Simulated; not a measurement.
**FeSi2 (Linzhiite, P4/mmm): modes against biaxial strain in the (001) plane, that of a and b**

Wanted: the shifts of the zone-centre modes of FeSi2 (Linzhiite, P4/mmm) with strain.

Main program and level: unnamed code; DFT PBEsol, scalar-relativistic, plane waves, PAW; PAW set soft_1.

### 1. Set-up

It takes space group P4/mmm (No. 123, tetragonal). Conventional cell: a = 2.684 Å, b = 2.684 Å, c = 5.128 Å, α = 90.00°, β = 90.00°, γ = 90.00°. Nearest to Si lie 4 Fe at 2.35 Å and 1 Si at 2.36 Å. Fe has 8 Si at 2.35 Å nearest. Farther neighbours are not listed.

As a file:

```cif
data_structure
_symmetry_space_group_name_H-M 'P4/mmm'
_symmetry_Int_Tables_number 123
_cell_length_a 2.6840
_cell_length_b 2.6840
_cell_length_c 5.1280
_cell_angle_alpha 90.000
_cell_angle_beta 90.000
_cell_angle_gamma 90.000
_cell_volume 36.94
loop_
_atom_site_label
_atom_site_type_symbol
_atom_site_symmetry_multiplicity
_atom_site_Wyckoff_symbol
_atom_site_fract_x
_atom_site_fract_y
_atom_site_fract_z
_atom_site_occupancy
Si1 Si 2 h 0.50000 0.50000 0.27000 1
Fe1 Fe 1 a 0.00000 0.00000 0.00000 1
```

### 2. Relaxation

The cell and atoms are relaxed, since residual forces and stress would shift the frequencies.

Contents of input.yaml:

```yaml
crystal:
  lattice:
    - [2.684, 0.0, 0.0]
    - [0.0, 2.684, 0.0]
    - [0.0, 0.0, 5.128]
  atoms:
    - { symbol: Si, position: [0.5, 0.5, 0.27] }
    - { symbol: Si, position: [0.5, 0.5, 0.73] }
    - { symbol: Fe, position: [0.0, 0.0, 0.0] }
kpoints:
  mp_grid: { grid: [16, 16, 8] }
hamiltonian:
  xc: pbesol
  pseudopotentials: { kind: paw, paw: { folder: soft_1 }, xc_functional: pbe }
scf:
  occupations: { method: gaussian, width: 0.1 }
output:
  forces: true
  stress: true
  eigenvalues: true
  write_density: true
  write_potential: true
  elf: true
  volumetric_format: npy
relax:
  adjacent_minimum: "off"
  f_tol: 0.005
  max_steps: 80
  cell: { stress_tol: 0.05 }
```

On the command line:

```bash
$ dft run input.yaml --threads 4 --pin off --max-ram 10240MiB --backend cpu --events-out ev --progress --plain --runs-dir out
```

Numbers of over 12 decimals in the logs are rounded to 6 here.

Log:

```text
Engine: dft, aarch64-unknown-linux-gnu
Pseudopotentials: kind: paw
Pseudopotential: Si, paw, valence charge 4, recommended cutoff 420 eV (normal), soft_1/Si.paw
Pseudopotential: Fe, paw, valence charge 16, recommended cutoff 420 eV (normal), soft_1/Fe.paw
Functional definition: PBEsol
  exchange = pbesol_x
  correlation = pbesol_c
Crystal: 3 atoms, lattice volume = 36.941 Å³
Basis set: ecut = 420 eV, 741 PW (Γ), exchange–correlation on 36×36×72 points (8 copies of the dense FFT grid, shifted against one another)
Bands: 16, of which v1, the nominal top of the filled ones, is band 12 counted from 1 (11 counted from 0)
Symmetry: 16 space group operations
Space group: P4/mmm (ITA 123), of the structure as read, at distance tolerance 3.3e-5 Å
k-points: 225 of 2048
Non-local potential: Si, projectors of the file, l = 0: 2, l = 1: 2, l = 2: 1
Non-local potential: Fe, projectors of the file, l = 0: 3, l = 1: 2, l = 2: 3, l = 3: 1
PAW form: soft (Blöchl's): semilocal exchange-correlation on the pseudo side does not see the compensation charge
PAW frozen core: Si, regenerated for the run's functional, and the local potential with it (the file was generated under x = pbe(κ = 0.804, μ = 0.219515), c = pbe(β = 0.066725))
PAW frozen core: Fe, regenerated for the run's functional, and the local potential with it (the file was generated under x = pbe(κ = 0.804, μ = 0.219515), c = pbe(β = 0.066725))
PAW one-centre angular grid: Si, 110 points (default); XC on 64 Gauss nodes
PAW one-centre angular grid: Fe, 590 points (default); XC on 64 Gauss nodes
Initial density: superposition of atomic densities (chi_scale 0.1, normalization cell, long waves kept (reshape's long-wave potential 0.00 eV rms))
Initial wavefunctions: pseudopotential atomic-orbital guess
Functional: x = pbesol(κ = 0.804, μ = 0.123457), c = pbesol(β = 0.046)
SCF iter   1: F=—  HF=-5695.066151 eV  |F-HF|=—  |Δ(HF+E_count)|=         —  Δρ=1.24e-1  dr2=1.24e1  ethr=3.10e-3  ⟨swp⟩=5.3  Hψ=19443  notcnv=0
preconditioner: auto → none  [metal: Δε(μ)=0.027 eV  Ē_g=8.048 eV  σ=0.100 eV  W_gap=0.15  n_scr=8 (ndim 8)  ℏωp=24.4 eV  f_vac=0.000  D(μ)=1.75/eV (n_scr^D=16)  sad-step TF]
SCF iter   2: F=—  HF=-5694.787278 eV  |F-HF|=—  |Δ(HF+E_count)|=   2.79e-1  Δρ=1.39e-1  dr2=1.27e1  ethr=3.10e-3  ⟨swp⟩=2.0  Hψ=6225  notcnv=0  defer=7
SCF iter   3: F=—  HF=-5693.517647 eV  |F-HF|=—  |Δ(HF+E_count)|=    1.27e0  Δρ=5.14e-2  dr2=1.02e0  ethr=3.10e-3  ⟨swp⟩=3.2  Hψ=6953  notcnv=0  defer=7
SCF iter   4: F=—  HF=-5693.399283 eV  |F-HF|=—  |Δ(HF+E_count)|=   1.18e-1  Δρ=1.15e-2  dr2=1.12e-1  ethr=3.10e-3  ⟨swp⟩=2.6  Hψ=7213  notcnv=0
SCF iter   5: F=—  HF=-5693.362408 eV  |F-HF|=—  |Δ(HF+E_count)|=   3.69e-2  Δρ=3.16e-3  dr2=2.04e-3  ethr=4.68e-4  ⟨swp⟩=2.1  Hψ=6006  notcnv=0
SCF iter   6: F=—  HF=-5693.362320 eV  |F-HF|=—  |Δ(HF+E_count)|=   8.84e-5  Δρ=5.11e-4  dr2=2.88e-5  ethr=8.52e-6  ⟨swp⟩=2.1  Hψ=5324  notcnv=0
SCF iter   7: F=—  HF=-5693.362259 eV  |F-HF|=—  |Δ(HF+E_count)|=   6.07e-5  Δρ=9.48e-5  dr2=1.82e-6  ethr=1.20e-7  ⟨swp⟩=2.0  Hψ=6246  notcnv=0
SCF iter   8: F=-5693.362259 eV  HF=-5693.362259 eV  |F-HF|=3.35e-8  |Δ(HF+E_count)|=   4.58e-7  Δρ=1.55e-5  dr2=4.99e-8  ethr=4.17e-10  ⟨swp⟩=7.3  Hψ=25094  notcnv=0
the search or the solves at the SCF's close seem to have found levels that the self-consistency loop had missed (the run counts 1). By its estimate they hold under 1e-12 electrons; where the run keeps them, the occupations were computed again with them
SCF 1 converged in 8 iterations: F = -5693.362259 eV  dr2 = 4.99e-8
  greatest PAW one-centre occupation: 1.000 electrons in one spin orbital (limit 2), on the Fe atom at site 2 (counted from 0), in its partial waves of l = 1
relax step   1: F+E_penalty+E_count = -5693.36225876 eV  Δ(F+E_penalty+E_count) = +0.000e0 eV  max|allowed force component| = 2.697e-1 eV/Å  Δτ_max = 0.0000 Å  P = -1.639 GPa  Ω = 36.941 Å³  (8 SCF iters, dr2 threshold 1.00e-7 eV, accepted)
Crystal: 3 atoms, lattice volume = 36.650 Å³
Initial density: handed on by an earlier stage of this run
Initial wavefunctions: those handed on with the density
iter 1 solved again at ethr=2.38e-6 eV; its pass at ethr=3.10e-3 eV (dr2=5.71e-4 eV) is discarded
SCF iter   1: F=—  HF=-5693.367149 eV  |F-HF|=—  |Δ(HF+E_count)|=         —  Δρ=1.41e-3  dr2=5.68e-4  ethr=2.38e-6  ⟨swp⟩=2.0  Hψ=21419  notcnv=0
preconditioner: auto → none  [metal: Δε(μ)=0.030 eV  Ē_g=7.635 eV  σ=0.100 eV  W_gap=0.17  n_scr=8 (ndim 8)  ℏωp=24.5 eV  f_vac=0.000  D(μ)=1.03/eV (n_scr^D=2)]
SCF iter   2: F=—  HF=-5693.367050 eV  |F-HF|=—  |Δ(HF+E_count)|=   9.91e-5  Δρ=4.70e-4  dr2=7.30e-5  ethr=2.37e-6  ⟨swp⟩=2.1  Hψ=4997  notcnv=0
SCF iter   3: F=—  HF=-5693.366968 eV  |F-HF|=—  |Δ(HF+E_count)|=   8.20e-5  Δρ=1.80e-4  dr2=1.33e-5  ethr=3.04e-7  ⟨swp⟩=2.1  Hψ=4938  notcnv=0
iter 4 did not close the SCF: its close was put off for the readings that it lacked (scf_convergence_deferred on its scf_iter line)
SCF iter   4: F=-5693.366963 eV  HF=-5693.366963 eV  |F-HF|=5.67e-8  |Δ(HF+E_count)|=   4.47e-6  Δρ=3.36e-5  dr2=1.93e-7  ethr=5.55e-8  ⟨swp⟩=2.0  Hψ=5095  notcnv=0
iter 5 did not close the SCF: its close was put off for the readings that it lacked (scf_convergence_deferred on its scf_iter line)
SCF iter   5: F=-5693.366963 eV  HF=-5693.366963 eV  |F-HF|=1.37e-10  |Δ(HF+E_count)|=   1.54e-9  Δρ=6.26e-6  dr2=6.96e-9  ethr=8.06e-10  ⟨swp⟩=2.4  Hψ=5307  notcnv=0
SCF iter   6: F=-5693.366963 eV  HF=-5693.366963 eV  |F-HF|=1.01e-10  |Δ(HF+E_count)|=   1.03e-9  Δρ=9.17e-7  dr2=2.08e-10  ethr=2.90e-11  ⟨swp⟩=5.3  Hψ=19765  notcnv=0
SCF 2 converged in 6 iterations: F = -5693.366963 eV  dr2 = 2.08e-10
relax step   2: F+E_penalty+E_count = -5693.36696324 eV  Δ(F+E_penalty+E_count) = -4.704e-3 eV  max|allowed force component| = 3.457e-2 eV/Å  Δτ_max = 0.0087 Å  P = -0.413 GPa  Ω = 36.650 Å³  energy of the carried Pulay correction = +1.011e-4 eV  (6 SCF iters, dr2 threshold 3.00e-7 eV, accepted)
Crystal: 3 atoms, lattice volume = 36.578 Å³
iter 1 solved again at ethr=1.26e-7 eV; its pass at ethr=3.10e-3 eV (dr2=3.02e-5 eV) is discarded
SCF iter   1: F=—  HF=-5693.367246 eV  |F-HF|=—  |Δ(HF+E_count)|=         —  Δρ=3.28e-4  dr2=3.10e-5  ethr=1.26e-7  ⟨swp⟩=2.0  Hψ=20820  notcnv=0
preconditioner: auto → none  [metal: Δε(μ)=0.030 eV  Ē_g=7.645 eV  σ=0.100 eV  W_gap=0.17  n_scr=8 (ndim 8)  ℏωp=24.6 eV  f_vac=0.000  D(μ)=1.02/eV (n_scr^D=2)]
SCF iter   2: F=—  HF=-5693.367174 eV  |F-HF|=—  |Δ(HF+E_count)|=   7.14e-5  Δρ=1.06e-4  dr2=3.99e-6  ethr=1.26e-7  ⟨swp⟩=2.7  Hψ=5271  notcnv=0
SCF iter   3: F=—  HF=-5693.367173 eV  |F-HF|=—  |Δ(HF+E_count)|=   9.06e-7  Δρ=4.59e-5  dr2=8.98e-7  ethr=1.66e-8  ⟨swp⟩=2.0  Hψ=4997  notcnv=0
iter 4 did not close the SCF: its close was put off for the readings that it lacked (scf_convergence_deferred on its scf_iter line)
SCF iter   4: F=-5693.367173 eV  HF=-5693.367173 eV  |F-HF|=2.04e-9  |Δ(HF+E_count)|=   3.09e-7  Δρ=7.68e-6  dr2=1.11e-8  ethr=3.74e-9  ⟨swp⟩=2.0  Hψ=5170  notcnv=0
iter 5 did not close the SCF: its close was put off for the readings that it lacked (scf_convergence_deferred on its scf_iter line)
SCF iter   5: F=-5693.367173 eV  HF=-5693.367173 eV  |F-HF|=1.06e-10  |Δ(HF+E_count)|=   1.50e-9  Δρ=1.20e-6  dr2=3.12e-10  ethr=4.64e-11  ⟨swp⟩=2.3  Hψ=5326  notcnv=0
SCF iter   6: F=-5693.367173 eV  HF=-5693.367173 eV  |F-HF|=1.00e-11  |Δ(HF+E_count)|=  2.27e-11  Δρ=3.04e-7  dr2=1.20e-11  ethr=1.30e-12  ⟨swp⟩=4.5  Hψ=17924  notcnv=0
SCF 3 converged in 6 iterations: F = -5693.367173 eV  dr2 = 1.20e-11
relax step   3: F+E_penalty+E_count = -5693.36717313 eV  Δ(F+E_penalty+E_count) = -2.099e-4 eV  max|allowed force component| = 7.775e-3 eV/Å  Δτ_max = 0.0014 Å  P = -0.036 GPa  Ω = 36.578 Å³  energy of the carried Pulay correction = +1.263e-4 eV  (6 SCF iters, dr2 threshold 3.00e-7 eV, accepted)
[...]
relax step   4: F+E_penalty+E_count = -5693.36717684 eV  Δ(F+E_penalty+E_count) = -3.714e-6 eV  max|allowed force component| = 9.624e-4 eV/Å  Δτ_max = 0.0002 Å  P = -0.008 GPa  Ω = 36.574 Å³  energy of the carried Pulay correction = +1.277e-4 eV  (6 SCF iters, accepted)
Initial wavefunctions: pseudopotential atomic-orbital guess (no wavefunctions were taken with the density)
iter 1 solved again at ethr=7.00e-7 eV; its pass at ethr=3.10e-3 eV (dr2=1.68e-4 eV) is discarded
SCF iter   1: F=—  HF=-5693.367111 eV  |F-HF|=—  |Δ(HF+E_count)|=         —  Δρ=1.24e-5  dr2=9.07e-9  ethr=7.00e-7  ⟨swp⟩=2.8  Hψ=28250  notcnv=0
eigensolver tolerance schedule: the retry pair's looser diagonalisation over-reported the residual by 18513.07 of it (diagonalisation noise at an unbounded share of the residual, at the tolerance the schedule requests for it); recorded, not acted on — ethr = c·dr2/N_el stays at c = 1.0e-1
SCF iter   2: F=—  HF=-5693.367047 eV  |F-HF|=—  |Δ(HF+E_count)|=   6.38e-5  Δρ=8.51e-6  dr2=1.04e-8  ethr=3.78e-11  ⟨swp⟩=3.0  Hψ=8008  notcnv=0
SCF iter   3: F=—  HF=-5693.367047 eV  |F-HF|=—  |Δ(HF+E_count)|=   2.43e-9  Δρ=2.67e-6  dr2=2.22e-9  ethr=3.78e-11  ⟨swp⟩=2.2  Hψ=4933  notcnv=0
SCF iter   4: F=—  HF=-5693.367047 eV  |F-HF|=—  |Δ(HF+E_count)|=  2.19e-10  Δρ=6.59e-7  dr2=2.82e-10  ethr=9.26e-12  ⟨swp⟩=2.2  Hψ=4727  notcnv=0
SCF iter   5: F=—  HF=-5693.367047 eV  |F-HF|=—  |Δ(HF+E_count)|=  2.46e-11  Δρ=4.90e-7  dr2=8.98e-11  ethr=1.18e-12  ⟨swp⟩=1.4  Hψ=3881  notcnv=0
SCF iter   6: F=-5693.367047 eV  HF=-5693.367047 eV  |F-HF|=0.00e0  |Δ(HF+E_count)|=  4.55e-12  Δρ=5.38e-8  dr2=7.56e-13  ethr=1.00e-12  ⟨swp⟩=5.7  Hψ=14844  notcnv=0
SCF 5 converged in 6 iterations: F = -5693.367047 eV  dr2 = 7.56e-13
relax step   5: F+E_penalty+E_count = -5693.36704697 eV  Δ(F+E_penalty+E_count) = +1.299e-4 eV  max|allowed force component| = 9.194e-4 eV/Å  Δτ_max = 0.0000 Å  P = -0.008 GPa  Ω = 36.574 Å³  stress off target by 9.46e-3 GPa  SCF on the basis re-selected at this cell (its energy is not comparable with the rows above)  (6 SCF iters)
basis re-selected at this cell: Δ(F+E_penalty+E_count) = +1.299e-4 eV, ΔP = +0.000 GPa vs the last step (what re-selecting the basis moved, of the pressure what is left beyond the Pulay correction that the steps carried, after the strain that the cell walked since its last selection, with what the two solves' SCF thresholds leave and, on support functions, any second-order correction that the steps lacked; it is no m [...]
SCF converged after 6 iterations
Free energy (F): -5693.367047 eV
Harris-Foulkes:  -5693.367047 eV  (|F-HF|=0.00e0)
Internal energy: -5693.361938 eV  (E = F + TS)
E sigma→0 (E₀):  -5693.364493 eV
Entropy (-TS):   -0.005109 eV (-1.703 meV/atom)
Fermi energy:    14.386160 eV
--- Per-component energies (eV) ---
  E_band       = -221.931271
  E_kinetic    = 427.055417
  E_local      = -3550.660046  (includes V_loc(G=0)·N_el)
  E_nonlocal   = 333.904837
  E_hartree    = 1570.851876
  E_xc         = -227.725935
  E_vxc        = -245.359165  (∫ρ·V_xc dr)
  E_paw        = -2346.379449  (= ΣΔE_a)
  E_vpaw       = -328.575322  (= ΣTr[D̂ρ^β])
  E_aug_tail   = -0.000803  (compensation charges beyond the density's cutoff)
  E_ewald      = -1900.650159
  E_core_change = 0.242323  (= ΣΔE_core)
  E_smearing   = -0.005109  (= −TS)
  E_closure    = 0.000000  (closes the sum)
  Σ components = -5693.367047   (vs F -5693.367047, Δ=0.00e0)
--- Forces (eV/Å), atoms counted from 1 ---
  atom   1  Si     0.00000000     0.00000000    -0.00091943
  atom   2  Si     0.00000000     0.00000000     0.00091943
  atom   3  Fe     0.00000000     0.00000000     0.00000000
  max |Σ_I F_I| component: 0.00e0 eV/Å
--- Stress (GPa, compression-positive) ---
       -0.009459       0.000000       0.000000
        0.000000      -0.009459       0.000000
        0.000000       0.000000      -0.004163
  P = ⅓ Tr σ = -0.0077 GPa (-0.077 kbar)
--- Band table (eV; the first three rows and the last of 225) ---
  k-point 0: bands = [... 8 lower, 12.6910, 12.8574, 12.8574, 13.7568, 18.9610, 18.9610, 20.9097, 21.5217]
  k-point 1: bands = [... 8 lower, 12.6528, 12.8505, 12.8505, 13.7569, 19.0628, 19.0628, 19.9090, 21.3336]
  k-point 2: bands = [... 8 lower, 12.5146, 12.8341, 12.8341, 13.7571, 18.4733, 19.3565, 19.3565, 21.0236]
  k-point 224: bands = [... 8 lower, 11.0670, 11.0670, 12.5553, 14.5706, 14.7442, 14.7442, 15.4869, 17.3067]
--- Relaxed structure (4 steps of the walk, 4 accepted, 1 SCFs on fresh bases) ---
  F+E_penalty+E_count = -5693.36704697 eV   max|allowed force component| = 9.194e-4 eV/Å   (the final SCF, on the basis selected at the relaxed cell)
  cell:  # Å, volume = 36.5741 Å³
    - [2.676278, 0.0, 0.0]
    - [0, 2.676278, 0.0]
    - [0.0, 0.0, 5.106362]
  atoms:
    - { symbol: Si, position: [0.5, 0.5, 0.271937] }
    - { symbol: Si, position: [0.5, 0.5, 0.728063] }
    - { symbol: Fe, position: [0, 0, 0.0] }
```

It took 9 s on 4 threads of Arm Neoverse V2, shared host; peak memory 0.44 GiB; 34 s of CPU time.

This run has no spin polarisation, although Fe can carry a moment.

Step by step:

```csv
step,energy less that of the first step (eV),largest force component (eV/Å),pressure (GPa),volume (Å³)
1,0.0000,0.2697,-1.64,36.94
2,-0.0047,0.0346,-0.41,36.65
3,-0.0049,0.0078,-0.04,36.58
4,-0.0049,0.0010,-0.01,36.57
5*,-0.0048,0.0009,-0.01,36.57
```

Relaxation steps marked * repeat the geometry before them on a plane-wave basis chosen anew for their cell, so energy and pressure can jump there.

Forces are held to the 16 operations that the run works with; a distortion that breaks them can't arise in this run.

```csv
"conventional cell, symmetrised",before,after,change
a (Å),2.684,2.676,-0.3 %
b (Å),2.684,2.676,-0.3 %
c (Å),5.128,5.106,-0.4 %
volume (Å³/atom),12.31,12.19,-1.0 %
```

The relaxed structure:

```xyz
3
Lattice="2.6763 0.0000 0.0000 0.0000 2.6763 0.0000 0.0000 0.0000 5.1064" Properties=species:S:1:pos:R:3 pbc="T T T"
Si    1.3381    1.3381    1.3886
Si    1.3381    1.3381    3.7178
Fe    0.0000    0.0000    0.0000
```

Numbers from this step:

| Item | Value |
| --- | --- |
| pressure | -0.007694 GPa |
| volume per atom | 12.19 Å³ |
| gap on the k-mesh | 0 eV |

Electrostatic potential energy in the ac plane at fractional y = 0.500, with atoms of Si within 0.2 Å of it. With pseudopotentials it is smooth inside the atoms' cores, unlike the true potential.

Ten even steps from '_' (-24 eV) to '@' (15 eV):
```
@@@@@@@@@@@@@@@@@@@@@@@@@@@@
@@@@@@@@%%%%%%##%%%%%%@@@@@@
@@@@@@%%##**======**##%%@@@@
@@@@%%##++::______::++##%%@@
@@@@%%++..____..____..++%%@@
@@%%##==____==**==____==##%%
@@%%##--__..##@@##..__--##%%
@@%%##--__..++##++..__--##%%
@@@@%%++..__..::..__..++%%@@
@@@@%%##==..______..==##%%@@
@@@@@@%%##++==--==++##%%@@@@
@@@@@@@@%%%%######%%%%@@@@@@
@@@@@@@@@@%%%%%%%%%%@@@@@@@@
@@@@@@@@%%%%######%%%%@@@@@@
@@@@@@%%##++==--==++##%%@@@@
@@@@%%##==..______..==##%%@@
@@@@%%++..__..::..__..++%%@@
@@%%##--__..++##++..__--##%%
@@%%##--__..##@@##..__--##%%
@@%%##==____==**==____==##%%
@@@@%%++..____..____..++%%@@
@@@@%%##++::______::++##%%@@
@@@@@@%%##**======**##%%@@@@
@@@@@@@@%%%%%%##%%%%%%@@@@@@
@@@@@@@@@@@@@@@@@@@@@@@@@@@@
@@@@@@@@@@@@@@@@@@@@@@@@@@@@
```
Columns run along a (2.7 Å; values clipped at the 3rd and 97th percentile), rows up along c (5.1 Å). Atoms in or near the plane, at fractional coordinates: Si at (0.50, 0.27), Si at (0.50, 0.73).

ELF in the ac plane at fractional y = 0.500, with atoms of Si within 0.2 Å of it. It is the smooth field of the valence electrons, not physical close to the nuclei.

Ten even steps from '_' (0.17) to '@' (0.96):
```
::::::------------------::::
::------====------====------
----==++++==------==++++==--
====++**++==::..::==++**++==
++++****==::..__..::==****++
++****++--....::....--++****
++++**++::..::==::..::++**++
==++++==::..::--::..::==++++
----====--::------::--====--
..::--++++****##****++++--::
__..--++##%%@@@@@@%%##++--..
____--**%%@@@@@@@@@@%%**--__
____--**%%@@@@@@@@@@%%**--__
____--**%%@@@@@@@@@@%%**--__
__..--++##%%@@@@@@%%##++--..
..::--++++****##****++++--::
----====--::------::--====--
==++++==::..::--::..::==++++
++++**++::..::==::..::++**++
++****++--....::....--++****
++++****==::..__..::==****++
====++**++==::..::==++**++==
----==++++==------==++++==--
::------====------====------
::::::------------------::::
::::::::::::::::::::::::::::
```
Columns run along a (2.7 Å), rows up along c (5.1 Å). Atoms in or near the plane, at fractional coordinates: Si at (0.50, 0.27), Si at (0.50, 0.73).

Valence density in the ac plane at fractional y = 0.500, with atoms of Si within 0.2 Å of it. It is the smooth field of the valence electrons, not physical close to the nuclei.

Ten even steps from '_' (0.13 e/Å³) to '@' (0.61 e/Å³):
```
==========----------========
============================
====++++++++++++++++++++++==
====++****++==--==++****++==
==++++**++==::..::==++**++++
====++**==::______::==**++==
====++++--..______..--++++==
----====--..______..--====--
::::--====--::::::--====--::
....::--++++******++++--::..
____..--++##%%@@%%##++--..__
____..--++##@@@@@@##++--..__
____..::++##@@@@@@##++::..__
____..--++##@@@@@@##++--..__
____..--++##%%@@%%##++--..__
....::--++++******++++--::..
::::--====--::::::--====--::
----====--..______..--====--
====++++--..______..--++++==
====++**==::______::==**++==
==++++**++==::..::==++**++++
====++****++==--==++****++==
====++++++++++++++++++++++==
============================
==========----------========
======------------------====
```
Columns run along a (2.7 Å), rows up along c (5.1 Å). Atoms in or near the plane, at fractional coordinates: Si at (0.50, 0.27), Si at (0.50, 0.73).

In this step the volume went from 12.31 to 12.19 Å³/atom.

[end of part 1 of 3]

[Logs are printed without paths, hosts, clocks, repeated set-up lines and the standing remarks that a program may print on its own settings, such as how far it seeks lower states.]

[Hosts, paths, dates, database ids (printed as entryN), source tags and the programs' standing remarks are cut or masked in the printed files.]
